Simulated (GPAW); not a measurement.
BN in line between two Sb chains: transmission at several levels. The cell holds 10 atoms: 8 Sb, 1 B and 1 N. Its edges and angles: a = 9.000 Å, b = 9.000 Å, c = 24.625 Å, α = 90.0°, β = 90.0°, γ = 90.0°. Regions: left lead, 4 atoms (4 Sb); channel, 2 atoms (1 B and 1 N); right lead, 4 atoms (4 Sb). Vacuum lies along a and b. The structure is stacked along c, and the current runs across the ab planes. The calculation used GPAW LCAO, PAW setups; Landauer transmission from Green's functions with principal layers (ASE), zero bias (and 1 further level or step) in GPAW 26.7.0, with DZP basis, PBE, grid spacing 0.18 Å, smearing width 0.1 eV, energies (-2, 2, 0.05) eV, broadening 0.0001 eV, 1×1×3 SCF mesh, 20 k-points along the leads, period 5.5 Å, temperature 300 K, bias (0.1, 0.2, 0.5, 1, 1.5, 2) V in one of its runs. The conductance is 1.48 G₀ and the transmission at the Fermi level, mean of the spins is 1.48. The thermopower is about 0 (under 1.5 μV/K). It took 6 runs, 3.6 min in all on 1 thread of Arm Neoverse V1, shared host (the runs of this entry). In the dzp basis the junction conducts 1.48 G₀ at 300 K, with T = 1.48 a spin at the Fermi level; the sz basis reaches that conductance within 10 %. At the Fermi level the three most open eigenchannels pass 0.70, 0.70 and 0.068. The geometry was built from estimated bond lengths and not relaxed, so the numbers describe this model structure. Spin-orbit coupling is left out, which matters for the heavy atoms here. The currents use the zero-bias T(E) throughout, which holds only while the bias is small against the distance to the nearest feature.

```xyz
10
Lattice="9.0000 0.0000 0.0000 0.0000 9.0000 0.0000 0.0000 0.0000 24.6250" Properties=species:S:1:pos:R:3
Sb    4.5000    4.5000    1.3750
Sb    4.5000    4.5000    4.1250
Sb    4.5000    4.5000    6.8750
Sb    4.5000    4.5000    9.6250
B     4.5000    4.5000   11.7741
N     4.5000    4.5000   13.0541
Sb    4.5000    4.5000   15.0000
Sb    4.5000    4.5000   17.7500
Sb    4.5000    4.5000   20.5000
Sb    4.5000    4.5000   23.2500
```

[Logs are printed without paths, hosts, clocks, repeated set-up lines and the standing remarks that a program may print on its own settings, such as how far it seeks lower states.]

[Hosts, paths, dates, database ids (printed as entryN), source tags and the programs' standing remarks are cut or masked in the printed files.]
